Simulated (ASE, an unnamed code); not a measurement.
# How settings change the result for Σ9 (114)[1-10] symmetric tilt boundary in a ScS-YS solid solution (72 atoms), part 2 of 3

Aim: see how far forces, energy and pressure of Σ9 (114)[1-10] symmetric tilt boundary in a ScS-YS solid solution (72 atoms) move when the settings change, and what each change costs. A setting counts as converged where the r.m.s. difference of forces stays under 1 % of the r.m.s. force.

unnamed code; Kohn-Sham DFT, PBE, PAW (set soft_2), plane waves.

The cell: 26 Sc, 36 S and 10 Y. The cell is under 6 Å thick along one periodic direction. The host structure and its lattice constant were typed by rule, without a check against the phase diagram.

So far. Step 3 (Cutoff 350 eV): Forces differ from the reference by 0.18 meV/Å r.m.s., 0.036 % of their size, well within a tolerance of 1 %; the energy by +1.0 meV/atom. Step 4 (Support functions medium): Forces differ from the reference by 0.54 meV/Å r.m.s., 0.11 % of their size, well within a tolerance of 1 %; the energy by -0.41 meV/atom. It took 1.9 min and 29 cycles; the reference's time can't be set against it, since the two runs asked for unlike analyses.

## (5) Dispersion D4

Semilocal functionals miss long-range dispersion, so a term for it is added. Such a term doesn't depend on the density, so the levels stay.

This step: Kohn-Sham DFT, PBE+D4, PAW (set soft_2), plane waves (unnamed code).

input.yaml

```yaml
crystal:
  lattice:
    - [3.71585, 0.0, 0.0]
    - [0.0, 15.765, 0.0]
    - [0.0, 0.0, 24.15508]
  atoms:
    [... the 72 atom lines of step 2 ...]
kpoints:
  mp_grid: { grid: [4, 1, 1] }
hamiltonian:
  xc: pbe
  dispersion: d4
scf:
  occupations: { method: gaussian, width: 0.025 }
output:
  forces: true
  stress: true
  populations: true
  dos:
    method: { smearing: { sigma: 0.15 } }
    de: 0.1
    projected:
      site_lists:
        S: [S]
        Sc: [Sc]
        "Y": ["Y"]
        lower_grain: [0, 1, 2, 3, 4, 5, 6, 7, 8, 9, 10, 11, 12, 13, 14, 15, 16, 17, 18, 19, 20, 21, 22, 23, 24, 25, 26, 27, 28, 29, 30, 31, 32, 33, 34, 35]
        upper_grain: [36, 37, 38, 39, 40, 41, 42, 43, 44, 45, 46, 47, 48, 49, 50, 51, 52, 53, 54, 55, 56, 57, 58, 59, 60, 61, 62, 63, 64, 65, 66, 67, 68, 69, 70, 71]
  eigenvalues: true
```

Command:

```
dft run input.yaml --threads 4 --pin off --max-ram 8192MiB --backend cpu --events-out ev --progress --plain --runs-dir out
```

Numbers of over 12 decimals in the logs are rounded to 6 here.

The log of the run:

```text
[...]
Crystal: 72 atoms, lattice volume = 1415.014 Å³
Basis set: ecut = 420 eV, 27621 PW (Γ), exchange–correlation on 50×216×324 points (8 copies of the dense FFT grid, shifted against one another)
Bands: 378, of which v1, the nominal top of the filled ones, is band 306 counted from 1 (305 counted from 0)
Symmetry: 1 space group operations
[...]
k-points: 3 of 4 (time reversal used)
[...]
SCF iter   1: F=—  HF=-126646.333848 eV  |F-HF|=—  |Δ(HF+E_count)|=         —  Δρ=3.69e-3  dr2=1.12e0  ethr=1.77e-3  ⟨swp⟩=7.7  Hψ=4738  notcnv=0  defer=31
[...]
SCF iter  10: F=—  HF=-126646.256587 eV  |F-HF|=—  |Δ(HF+E_count)|=   2.42e-8  Δρ=1.09e-6  dr2=1.43e-7  ethr=1.26e-10  ⟨swp⟩=2.0  Hψ=1115  notcnv=0  defer=170
SCF iter  11: F=-126646.256587 eV  HF=-126646.256587 eV  |F-HF|=1.98e-8  |Δ(HF+E_count)|=   2.52e-9  Δρ=5.08e-7  dr2=2.57e-8  ethr=1.63e-11  ⟨swp⟩=14.0  Hψ=4530  notcnv=0
SCF 1 converged in 11 iterations: F = -126646.256587 eV  dr2 = 2.57e-8
[...]
SCF converged after 11 iterations
Free energy (F): -126646.256587 eV
[...]
Internal energy: -126646.244486 eV  (E = F + TS)
E sigma→0 (E₀):  -126646.250537 eV
Entropy (-TS):   -0.012101 eV (-0.168 meV/atom)
Fermi energy:    11.160873 eV
[...]
Σ components = -126646.256587   (vs F -126646.256587, Δ=0.00e0)
--- Forces (eV/Å), atoms counted from 1 ---
  atom   1  Sc     0.12555634    -0.34908778    -0.12977431
  atom   2  S     -0.03721079     0.17308460     0.25854863
  atom   3  Sc    -0.16007520    -0.12250792     0.08584112
  atom   4  S      0.11195009    -0.08704275    -0.06407595
[...]
atom  72  S     -0.14027599     0.21298081    -0.69395633
  max |Σ_I F_I| component: 4.03e-5 eV/Å
--- Stress (GPa, compression-positive) ---
       -1.114358      -0.064794       0.037949
       -0.064794      -1.034137       0.028288
        0.037949       0.028288       0.326863
  P = ⅓ Tr σ = -0.6072 GPa (-6.072 kbar)
--- Band table (eV) ---
[...]
--- Löwdin populations: 72 sites ---
  site symbol       q [e]
     0     Sc     10.2485
     1      S      6.4780
     2     Sc     10.4480
[...]
71      S      6.4382
  spilling = 0.006435 (of n_electrons = 612.000000)
```

It took 31 s on 4 threads of AMD EPYC 9R45, shared host; peak memory 4.4 GiB.

Forces differ from the reference by 13 meV/Å r.m.s., 2.7 % of their size; the pressure by -2.9 GPa.

## (6) Own harder PAW set (610 eV)

The potentials are swapped, which tests an error that a higher cutoff doesn't remove. Both sets freeze the same number of core electrons. Besides, the cutoff goes from 420 to 610 eV.

This step: Kohn-Sham DFT, PBE, PAW (dft set), plane waves (unnamed code).

input.yaml: that of step 5 with these lines changed.

```diff
@@ -11,3 +11,3 @@
   xc: pbe
-  dispersion: d4
+  pseudopotentials: { kind: paw, source: dft }
 scf:
```

The log of the run:

```text
[...]
Crystal: 72 atoms, lattice volume = 1415.014 Å³
Basis set: ecut = 610 eV, 48545 PW (Γ), exchange–correlation on 72×288×450 points (8 copies of the dense FFT grid, shifted against one another)
Bands: 378, of which v1, the nominal top of the filled ones, is band 306 counted from 1 (305 counted from 0)
Symmetry: 1 space group operations
[...]
k-points: 3 of 4 (time reversal used)
[...]
SCF iter   1: F=—  HF=-126652.775032 eV  |F-HF|=—  |Δ(HF+E_count)|=         —  Δρ=5.65e-2  dr2=9.73e2  ethr=3.10e-3  ⟨swp⟩=7.0  Hψ=4780  notcnv=0  defer=21
[...]
SCF iter  19: F=—  HF=-126624.772575 eV  |F-HF|=—  |Δ(HF+E_count)|=   5.63e-9  Δρ=1.13e-6  dr2=2.31e-7  ethr=8.66e-11  ⟨swp⟩=2.0  Hψ=1047  notcnv=0  defer=170
SCF iter  20: F=-126624.772575 eV  HF=-126624.772575 eV  |F-HF|=2.12e-8  |Δ(HF+E_count)|=  1.46e-10  Δρ=5.21e-7  dr2=2.81e-8  ethr=1.63e-11  ⟨swp⟩=22.3  Hψ=8247  notcnv=0
SCF 1 converged in 20 iterations: F = -126624.772575 eV  dr2 = 2.81e-8
[...]
SCF converged after 20 iterations
Free energy (F): -126624.772575 eV
[...]
Internal energy: -126624.760465 eV  (E = F + TS)
E sigma→0 (E₀):  -126624.766520 eV
Entropy (-TS):   -0.012110 eV (-0.168 meV/atom)
Fermi energy:    11.166428 eV
[...]
Σ components = -126624.772575   (vs F -126624.772575, Δ=0.00e0)
--- Forces (eV/Å), atoms counted from 1 ---
  atom   1  Sc     0.12724244    -0.35085324    -0.11931235
  atom   2  S     -0.03731209     0.18534744     0.21615215
  atom   3  Sc    -0.16193847    -0.10979009     0.06861597
  atom   4  S      0.11245663    -0.09603445    -0.10315112
[...]
atom  72  S     -0.13983149     0.22532546    -0.71810872
  max |Σ_I F_I| component: 3.09e-5 eV/Å
--- Stress (GPa, compression-positive) ---
        1.833390      -0.064214       0.037876
       -0.064214       1.916785       0.029427
        0.037876       0.029427       3.243641
  P = ⅓ Tr σ = 2.3313 GPa (23.313 kbar)
--- Band table (eV) ---
[...]
--- Löwdin populations: 72 sites ---
  site symbol       q [e]
     0     Sc     10.1657
     1      S      6.4578
     2     Sc     10.4352
[...]
71      S      6.0710
  spilling = 0.005595 (of n_electrons = 612.000000)
```

Wall time 76 s (4 threads); peak memory 6 GiB.

Keys that differ from the reference: hamiltonian.pseudopotentials.kind = "paw" and hamiltonian.pseudopotentials.source = "dft".

Forces differ from the reference by 0.59 meV/Å r.m.s., 0.12 % of their size. It took 76 s and 20 cycles; the reference's time can't be set against it, since the two runs asked for unlike analyses.

## (7) Support functions low

The level low is asked for. Here it resolves to the same grid and radius as in the run with support functions medium, so the basis is not new.

This step: Kohn-Sham DFT, PBE, PAW (set soft_2), localised support functions (low) (unnamed code).

input.yaml, the sections that differ from step 6:

```yaml
hamiltonian:
  xc: pbe
scf:
  occupations: { method: gaussian, width: 0.025 }
  eigensolver: { kind: { support_functions: { accuracy: low } } }
  mixing: { beta: 0.2 }
  max_iter: 150
output:
  forces: true
  stress: true
# crystal, kpoints: as in step 6
```

The log of the run:

```text
[...]
Crystal: 72 atoms, lattice volume = 1415.014 Å³
Basis set: ecut = 420 eV, 27621 PW (Γ), exchange–correlation on 50×216×324 points (8 copies of the dense FFT grid, shifted against one another)
Bands: 368, of which v1, the nominal top of the filled ones, is band 306 counted from 1 (305 counted from 0)
Symmetry: 1 space group operations
k-points: 3 of 4 (time reversal used)
[...]
Eigensolver: Support functions (low, 18×72×108 points, laid for a spacing of at most 0.246777 Å, radius 4.022510 Å, 3 species' potentials softened for the grid, 3 wholly corrected for its errors in the mean over positions, 3 with the egg-box correction, energy correction by stochastic trace)
[...]
SCF iter   1: F=—  HF=-126628.780807 eV  |F-HF|=—  |Δ(HF+E_count)|=         —  Δρ=6.08e-2  dr2=9.18e2  ethr=1.00e-1
[...]
SCF iter  26: F=—  HF=-126620.374685 eV  |F-HF|=—  |Δ(HF+E_count)|=   2.39e-3  Δρ=3.13e-5  dr2=1.95e-5  ethr=8.33e-9  κ⁻¹=8.9e-6(r=7)
SCF iter  27: F=-126620.376645 eV  HF=-126620.376646 eV  |F-HF|=1.90e-6  |Δ(HF+E_count)|=   1.96e-3  Δρ=2.24e-5  dr2=8.61e-6  ethr=3.18e-9
SCF 1 converged in 27 iterations: F = -126620.406906 eV  dr2 = 8.61e-6
[...]
SCF converged after 27 iterations
[...]
Free energy (F): -126620.406906 eV
[...]
Internal energy: -126620.394937 eV  (E = F + TS)
E sigma→0 (E₀):  -126620.400921 eV
Entropy (-TS):   -0.011970 eV (-0.166 meV/atom)
Fermi energy:    11.161400 eV
[...]
Σ components = -126620.406906   (vs F -126620.406906, Δ=0.00e0)
--- Forces (eV/Å), atoms counted from 1 ---
  atom   1  Sc     0.12669882    -0.35083316    -0.12114858
  atom   2  S     -0.03731110     0.18477972     0.21709408
  atom   3  Sc    -0.16123395    -0.11119641     0.06956336
  atom   4  S      0.11194100    -0.09597737    -0.10358911
[...]
atom  72  S     -0.13954510     0.22414790    -0.71696417
  max |Σ_I F_I| component: 4.11e-3 eV/Å
--- Stress (GPa, compression-positive) ---
        1.820367      -0.064373       0.037805
       -0.064373       1.904662       0.029777
        0.037805       0.029777       3.229532
  P = ⅓ Tr σ = 2.3182 GPa (23.182 kbar)
--- Band table (eV) ---
[...]
```

The job ended after 99 s (4 threads; peak memory 2.8 GiB).

Keys that differ from the reference: support_functions.accuracy = "low", scf.max_iter = 150 and scf.mixing.beta = 0.2.

Forces differ from the reference by 0.57 meV/Å r.m.s., 0.12 % of their size, well within a tolerance of 1 %; the energy by -0.41 meV/atom. It took 99 s and 27 cycles; the reference's time can't be set against it, since the two runs asked for unlike analyses.

## (8) Functional LDA

LDA has no gradient correction and tends to overbind.

This step: Kohn-Sham DFT, LDA, PAW (set soft_2), plane waves (unnamed code).

input.yaml, the sections that differ from step 7:

```yaml
hamiltonian:
  xc: lda
scf:
  occupations: { method: gaussian, width: 0.025 }
output:
  forces: true
  stress: true
  populations: intrinsic
  dos:
    method: { smearing: { sigma: 0.15 } }
    de: 0.1
    projected:
      site_lists:
        S: [S]
        Sc: [Sc]
        "Y": ["Y"]
        lower_grain: [0, 1, 2, 3, 4, 5, 6, 7, 8, 9, 10, 11, 12, 13, 14, 15, 16, 17, 18, 19, 20, 21, 22, 23, 24, 25, 26, 27, 28, 29, 30, 31, 32, 33, 34, 35]
        upper_grain: [36, 37, 38, 39, 40, 41, 42, 43, 44, 45, 46, 47, 48, 49, 50, 51, 52, 53, 54, 55, 56, 57, 58, 59, 60, 61, 62, 63, 64, 65, 66, 67, 68, 69, 70, 71]
  eigenvalues: true
# crystal, kpoints: as in step 7
```

The log of the run:

```text
[...]
Crystal: 72 atoms, lattice volume = 1415.014 Å³
Basis set: ecut = 420 eV, 27621 PW (Γ)
Bands: 378, of which v1, the nominal top of the filled ones, is band 306 counted from 1 (305 counted from 0)
Symmetry: 1 space group operations
[...]
k-points: 3 of 4 (time reversal used)
[...]
SCF iter   1: F=—  HF=-123212.260771 eV  |F-HF|=—  |Δ(HF+E_count)|=         —  Δρ=6.95e-3  dr2=1.99e0  ethr=1.77e-3  ⟨swp⟩=7.7  Hψ=4737  notcnv=0  defer=28
[...]
SCF iter  10: F=—  HF=-123212.072939 eV  |F-HF|=—  |Δ(HF+E_count)|=   6.67e-8  Δρ=1.12e-6  dr2=1.54e-7  ethr=1.25e-10  ⟨swp⟩=2.0  Hψ=1074  notcnv=0  defer=175
SCF iter  11: F=-123212.072938 eV  HF=-123212.072939 eV  |F-HF|=2.92e-8  |Δ(HF+E_count)|=   1.64e-8  Δρ=4.86e-7  dr2=3.29e-8  ethr=1.63e-11  ⟨swp⟩=13.7  Hψ=4489  notcnv=0
SCF 1 converged in 11 iterations: F = -123212.072938 eV  dr2 = 3.29e-8
[...]
SCF converged after 11 iterations
Free energy (F): -123212.072938 eV
[...]
Internal energy: -123212.060519 eV  (E = F + TS)
E sigma→0 (E₀):  -123212.066729 eV
Entropy (-TS):   -0.012419 eV (-0.172 meV/atom)
Fermi energy:    10.824356 eV
[...]
Σ components = -123212.072938   (vs F -123212.072938, Δ=0.00e0)
--- Forces (eV/Å), atoms counted from 1 ---
  atom   1  Sc     0.11447414    -0.30415975    -0.06739871
  atom   2  S     -0.03850387     0.12897577     0.32915612
  atom   3  Sc    -0.14338297    -0.20421695     0.30295084
  atom   4  S      0.10372943    -0.09071433    -0.12162101
[...]
atom  72  S     -0.13408336     0.05360261    -0.48766509
  max |Σ_I F_I| component: 6.37e-5 eV/Å
--- Stress (GPa, compression-positive) ---
       -4.594978      -0.066215       0.036477
       -0.066215      -4.480283       0.026861
        0.036477       0.026861      -2.848478
  P = ⅓ Tr σ = -3.9746 GPa (-39.746 kbar)
--- Band table (eV) ---
[...]
--- intrinsic populations: 72 sites ---
  site symbol       q [e]
     0     Sc     10.3258
     1      S      6.4933
     2     Sc     10.5574
[...]
71      S      6.4539
  spilling = -0.000000 (of n_electrons = 612.000000)
```

Run time: 32 s. Hardware: 4 threads; peak memory 5 GiB; 2.1 min of CPU time.

Forces differ from the reference by 76 meV/Å r.m.s., 15 % of their size; the pressure by -6.3 GPa.

## (9) Γ point alone

Dropping to Γ tests how far the cell itself samples the zone.

This step: Kohn-Sham DFT, PBE, PAW (set soft_2), plane waves (unnamed code).

input.yaml: that of step 8 with these lines changed.

```diff
@@ -8,5 +8,5 @@
 kpoints:
-  mp_grid: { grid: [4, 1, 1] }
+  mp_grid: { grid: [1, 1, 1] }
 hamiltonian:
-  xc: lda
+  xc: pbe
 scf:
@@ -16,3 +16,3 @@
   stress: true
-  populations: intrinsic
+  populations: true
   dos:
```

The log of the run:

```text
[...]
Crystal: 72 atoms, lattice volume = 1415.014 Å³
Basis set: ecut = 420 eV, 27621 PW (Γ), exchange–correlation on 50×216×324 points (8 copies of the dense FFT grid, shifted against one another)
Bands: 378, of which v1, the nominal top of the filled ones, is band 306 counted from 1 (305 counted from 0)
Symmetry: 1 space group operations
[...]
k-points: 1
[...]
SCF iter   1: F=—  HF=-126587.734951 eV  |F-HF|=—  |Δ(HF+E_count)|=         —  Δρ=2.48e-2  dr2=1.72e1  ethr=1.77e-3  ⟨swp⟩=8.0  Hψ=1576  notcnv=0  defer=24
[...]
SCF iter  16: F=-126585.887691 eV  HF=-126585.887691 eV  |F-HF|=2.39e-8  |Δ(HF+E_count)|=   1.15e-9  Δρ=4.94e-7  dr2=2.72e-8  ethr=1.63e-11  ⟨swp⟩=15.0  Hψ=1377  notcnv=0
SCF 1 converged in 16 iterations: F = -126585.887691 eV  dr2 = 2.72e-8
[...]
SCF converged after 16 iterations
Free energy (F): -126585.887691 eV
[...]
Internal energy: -126585.855499 eV  (E = F + TS)
E sigma→0 (E₀):  -126585.871595 eV
Entropy (-TS):   -0.032192 eV (-0.447 meV/atom)
Fermi energy:    10.912476 eV
[...]
--- Forces (eV/Å), atoms counted from 1 ---
  atom   1  Sc     0.11721856    -0.49784968    -0.55772950
  atom   2  S     -0.05138434     0.22215168     0.87466242
  atom   3  Sc    -0.17928430    -0.26602262    -0.43411026
  atom   4  S      0.11101627     0.04155618     0.05629575
  atom   5  Sc     0.04645503     1.19869926     0.30577972
  atom   6  S     -0.15819373    -0.48523909     0.26582984
  atom   7  Sc     0.13811353     0.06827113     0.60161213
  atom   8  S      0.14284602    -0.52767738     0.16029216
  atom   9  Y     -0.57197819    -0.35205840    -0.65366621
  atom  10  S      0.30962474     0.44492020     0.54615039
  atom  11  Sc     0.16436827    -0.15283132    -0.32631439
  atom  12  S     -0.01949279     0.45443492    -0.80141896
  atom  13  Sc     0.01077560     0.07305810    -0.03420692
  atom  14  S     -0.25690551     0.17944055    -0.16082836
[...]
atom  71  Y     -0.10011817     0.89212727    -0.38435346
  atom  72  S     -0.16418032    -1.28631912    -0.08765014
  max |Σ_I F_I| component: 6.83e-4 eV/Å
--- Stress (GPa, compression-positive) ---
       19.080112      -0.071664       0.065106
       -0.071664      -6.285707       0.515641
        0.065106       0.515641       3.852182
  P = ⅓ Tr σ = 5.5489 GPa (55.489 kbar)
--- Band table (eV) ---
[...]
--- Löwdin populations: 72 sites ---
  site symbol       q [e]
     0     Sc     10.3416
     1      S      6.3735
     2     Sc     10.5560
[...]
71      S      6.3967
  spilling = 0.006326 (of n_electrons = 612.000000)
```

Wall time 7.7 s (4 threads); peak memory 1.9 GiB; 28 s of CPU time.

Forces differ from the reference by 349 meV/Å r.m.s., 70 % of their size, far over a tolerance of 1 %; the energy by +479 meV/atom and the pressure by +3.2 GPa. The setting is coarser than the default on purpose.

## (10) The ladder side by side

Differences are against the plane-wave reference (Kohn-Sham DFT, PBE, PAW (set soft_2), plane waves), whose r.m.s. force component is 0.497 eV/Å. Energies are set beside the reference only for runs with its functional, potentials and electron count. The program adds a Pulay correction for the finite basis to its stress, so pressure follows the cutoff otherwise than in a code without one. Times are for 4 threads of AMD EPYC 9R45, shared host. The reference's time includes the DOS, ELF and grids, which some other runs skip.

| run | Δ force, r.m.s. (meV/Å) | share of r.m.s. force (%) | Δ energy (meV/atom) | Δ pressure (GPa) | cycles | time | host memory (GiB) |
| --- | --- | --- | --- | --- | --- | --- | --- |
| reference | - | - | - | - | 11 | 36 s | 4.4 |
| cutoff 350 eV | 0.181 | 0.0365 | 1.03 | 0.0025 | 11 | 26 s | 4.3 |
| support functions medium | 0.543 | 0.109 | -0.410 | 0.0015 | 29 | 1.9 min | 2.8 |
| dispersion D4 | 13.5 | 2.72 | - | -2.92 | 11 | 31 s | 4.4 |
| own harder PAW set (610 eV) | 0.587 | 0.118 | - | 0.0153 | 20 | 76 s | 6.0 |
| support functions low | 0.573 | 0.115 | -0.409 | 0.0022 | 27 | 99 s | 2.8 |
| functional LDA | 75.7 | 15.2 | - | -6.29 | 11 | 32 s | 5.0 |
| Γ point alone | 349 | 70.1 | 479 | 3.23 | 16 | 7.7 s | 1.9 |

[end of part 2 of 3]

[Logs are printed without paths, hosts, clocks, repeated set-up lines and the standing remarks that a program may print on its own settings, such as how far it seeks lower states.]

[Hosts, paths, dates, database ids (printed as entryN), source tags and the programs' standing remarks are cut or masked in the printed files.]
